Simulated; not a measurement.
# Charge state 0 of Ge_Ga in GaN (F-43m), part 2 of 2

Aim: the structure, spin and electronic states of Ge_Ga in GaN (F-43m) with charge 0. The model is a cell of 54 host atoms with 1 Ga taken out and 1 Ge put in.

Plane-wave PAW DFT, r2SCAN and HSE06; relaxation and single points of a defect supercell.

So far: The structure; Geometry, r2SCAN; Levels and charges at this geometry.

## Step 3: Levels and charges at this geometry (continued)

Level of this step: plane-wave PAW DFT, r2SCAN; single point of a supercell; PAW set soft_1.

From eigenstates.tsv, first k-point; energies on the run's zero. The participation number counts the atoms that a state is spread over, of 54; bands count from 0.

```csv
spin,band,energy (eV),occupation,participation,largest share on,share
down,237,8.710,1.00,29.8,N38,0.07
down,238,8.733,1.00,31.1,N6,0.05
down,239,8.956,1.00,35.6,N20,0.04
down,240,8.956,1.00,35.6,N42,0.04
down,241,9.422,1.00,33.3,N2,0.05
down,242,9.422,1.00,33.3,N40,0.05
down,243,12.258,0.00,52.0,Ge35,0.03
down,244,13.922,0.00,38.6,Ge35,0.08
down,245,14.040,0.00,46.9,Ge35,0.05
down,246,14.040,0.00,46.9,Ge35,0.05
down,247,14.081,0.00,48.9,Ge35,0.04
up,238,8.696,1.00,30.9,N6,0.05
up,239,8.917,1.00,35.5,N20,0.04
up,240,8.917,1.00,35.5,N38,0.04
up,241,9.382,1.00,33.0,N2,0.05
up,242,9.382,1.00,33.0,N40,0.05
up,243,12.179,1.00,51.5,Ge35,0.03
up,244,13.844,0.00,37.2,Ge35,0.08
up,245,13.972,0.00,46.1,Ge35,0.05
up,246,13.972,0.00,46.1,Ge35,0.05
up,247,14.018,0.00,47.5,Ge35,0.04
up,248,14.335,0.00,36.6,Ge35,0.09
```

The largest moments in the atoms' spheres: N36 0.03, N34 0.03, N30 0.03, N18 0.03, N32 0.02, N54 0.02 μB.

Isotropic hyperfine couplings from the contact spin densities (Fermi contact term with core polarisation, no dipolar part), the largest:

```csv
atom,isotope,distance from the centre (Å),contact spin density (e/Å³),A (MHz)
Ga31,69Ga,3.20,1.09,173.9
Ga53,69Ga,3.20,1.09,173.9
Ga23,69Ga,3.20,1.09,173.9
Ga33,69Ga,3.19,1.08,172.4
Ga29,69Ga,3.19,1.08,172.4
Ga17,69Ga,3.19,1.08,172.4
Ga25,69Ga,3.19,0.980,156.2
Ga51,69Ga,3.19,0.980,156.2
Ga47,69Ga,3.19,0.980,156.2
Ga21,69Ga,3.19,0.980,156.2
```

## Step 4: Levels and charges at this geometry, HSE06

Exact exchange opens the gap and lessens the self-interaction that spreads bound carriers; this run is a single point, since a relaxation would cost many times more. This run also reports how far each state near the gap is spread, and the spin density at the nuclei.

The input, q0_M1.hybm/input.yaml:

```yaml
crystal:
  checkpoint: "../q0_M1.relax.run"
  host: checkpoint
basis:
  ecutwfc: 420
  xc_grid: 2
hamiltonian:
  xc: hse06
  pseudopotentials: { kind: paw, paw: { folder: soft_1 } }
kpoints:
  mp_grid: { grid: [2, 2, 2], shift: [0.5, 0.5, 0.5] }
magnetization:
  spin_polarized: true
  initial_magnetization: 1
  spin_locking: { lock_magnetization: hard }
scf:
  occupations: { method: fixed }
  max_iter: 80
output:
  forces: true
  charged_corrections:
    epsilon: 6.0
    static_epsilon: 10.56
    defect_position: [0.333333, 0.666667, 0.666667]
  eigenvalues: true
  eigenstates: { localisation: true }
  efg: {}
checkpoint:
  write: "../q0_M1.hybm.run"
  compress: false
  write_wavefunctions: false
  write_every: 100000
```

Run with:

```bash
> dft run input.yaml --threads 32 --pin off --max-ram 84787MiB --backend cuda --events-out ev --progress --plain --runs-dir out --max-vram 78GiB
```

Numbers of over 12 decimals in the logs are rounded to 6 here.

The log of the run:

```text
[...]
davidson cushion auto → on  (no smearing: the cushion is to keep the highest requested band from converging to the state above it; pin scf.eigensolver.cushion to override)
[...]
Crystal: 54 atoms, lattice volume = 614.353 Å³
Basis set: ecut = 420 eV, 12039 PW (Γ), exchange–correlation on 128×128×128 points (8 copies of the dense FFT grid, shifted against one another)
Bands: 298, of which v1, the nominal top of the filled ones, is band 244 counted from 1 (243 counted from 0)
Symmetry: 1 space group operations
[...]
k-points: 4 of 8 (time reversal used)
[...]
Starting moments: Σ|m| = 1 μB on 54 of 54 sites
[...]
SCF iter   1: F=—  HF=-113062.128154 eV  |Δ(HF+E_count)|=         —  Δρ=5.75e-2 (↑5.56e-2 ↓5.75e-2)  dr2=7.10e1  dr2_m=2.57e-2  M=1.000 μB ∫|m|=1.041 μB  Hψ=12537
[...]
hybrid SCF converged: 2 outer / 15 inner (+12 warm-up), last move |dexx| = 1.97e-5 eV, tail = 5.73e-7 eV
Magnetization: 1.0000 μB (244.0000 up, 243.0000 down)
Absolute magnetization: 1.0312 μB (∫|ρ↑−ρ↓|, with the PAW one-centre terms)
[...]
Per-site moments (μB) at R_I (Å): [(0.00146417, 0.802226), (0.013870, 0.801450), (0.00152645, 0.802149), [... 6 left out ...]
Free energy (F): -113056.200576 eV
Frozen-core exchange: fock
[...]
Internal energy: -113056.200576 eV  (E = F + TS)
E sigma→0 (E₀):  -113056.200576 eV
Fermi energy:    12.904865 (↑ 13.302566, ↓ 8.857316) eV
[...]
--- Forces (eV/Å), atoms counted from 1 ---
  atom   1  Ga    -0.00330530    -0.00053172     0.00019087
  atom   2  N      0.00320371     0.00035393     0.00037622
  [... 4 atoms left out ...]
  [... 48 more lines of this table ...]
  max |Σ_I F_I| component: 6.11e-5 eV/Å
[...]
--- Band table (eV; the first three rows and the last of 8) ---
[...]
```

Wall time 29 s (1 × NVIDIA GB200 with 32 threads of Arm Neoverse V2, shared host); peak memory 4.2 GiB; 4 min of CPU time.

The column dr2 measures how far the density is from self-consistency, as an energy; F and HF (Harris–Foulkes) agree once it is small.

Under HSE06 at a 2×2×2 shifted mesh the largest force component on this structure is 0.05 eV/Å.

The largest moments in the atoms' spheres: N36 0.03, N34 0.03, N18 0.03, N30 0.03, N32 0.02, N54 0.02 μB.

Isotropic hyperfine couplings from the contact spin densities (Fermi contact term with core polarisation, no dipolar part), the largest:

```csv
atom,isotope,distance from the centre (Å),contact spin density (e/Å³),A (MHz)
Ga31,69Ga,3.20,1.05,167.9
Ga53,69Ga,3.20,1.05,167.8
Ga23,69Ga,3.20,1.05,167.8
Ga33,69Ga,3.19,1.04,165.2
Ga29,69Ga,3.19,1.04,165.2
```

## Step 5: What came out

| Property | Result |
| --- | --- |
| charge | 0 |
| total moment | 1.00 μB, locked in the input |
| energy gained in the first finished relaxation of this state as set up | 1.60 eV, from the randomly displaced start |
| largest displacement from the ideal sites (r2SCAN) | 0.05 Å |
| neighbours of Ge35 (r2SCAN) | N 1.89, N 1.89, N 1.89, N 1.90, Ga 3.19, Ga 3.19, Ga 3.19, Ga 3.19, Ga 3.19, Ga 3.19, Ga 3.19, Ga 3.19, Ga 3.19, Ga 3.19 Å |
| move of Ge35 off its site | 0.00 Å |
| states at the filling edge (r2SCAN, 2×2×2 shifted mesh) | highest filled above lowest empty |
| largest moment in an atom's sphere (r2SCAN, 2×2×2 shifted mesh) | 0.03 μB on N36, 1.9 Å from the centre; 3 others come within a tenth of that |
| states at the filling edge (HSE06, 2×2×2 shifted mesh) | highest filled above lowest empty |
| largest moment in an atom's sphere (HSE06, 2×2×2 shifted mesh) | 0.03 μB on N36, 1.9 Å from the centre; 3 others come within a tenth of that |

In words: At charge 0 the cell relaxes by 1.60 eV from its start (a figure that depends in part on that start) in its first finished relaxation; after the last one (r2SCAN) atoms stand up to 0.05 Å from the ideal sites. The energy fell by 1.601 eV from the randomly displaced start; against the sites as typed, N18 ends farthest off, by 0.05 Å, once the mean shift is taken out. Under r2SCAN at a 2×2×2 shifted mesh, the highest filled level lies above the lowest empty one, over k-points or spin channels, which fixed occupations don't describe. Under r2SCAN the spin or a carrier reads as spread out; as far as it is, those hyperfine couplings shrink as the cell grows and aren't those of a centre alone. Under HSE06 at a 2×2×2 shifted mesh, the highest filled level lies above the lowest empty one, over k-points or spin channels, which fixed occupations don't describe. Under HSE06 the spin or a carrier reads as spread out; as far as it is, those hyperfine couplings shrink as the cell grows and aren't those of a centre alone. Keep in mind (r2SCAN results): r2SCAN makes the gap too small and tends to spread out bound carriers.

[Logs are printed without paths, hosts, clocks, repeated set-up lines and the standing remarks that a program may print on its own settings, such as how far it seeks lower states.]

[Hosts, paths, dates, database ids (printed as entryN), source tags and the programs' standing remarks are cut or masked in the printed files.]

[A defect's name tells the site on which it was built; relaxed atoms can leave that site.]

[For some hosts the program warned that the k-mesh of the response run may be too coarse for force constants and the static dielectric constant; such warnings are not shown here.]
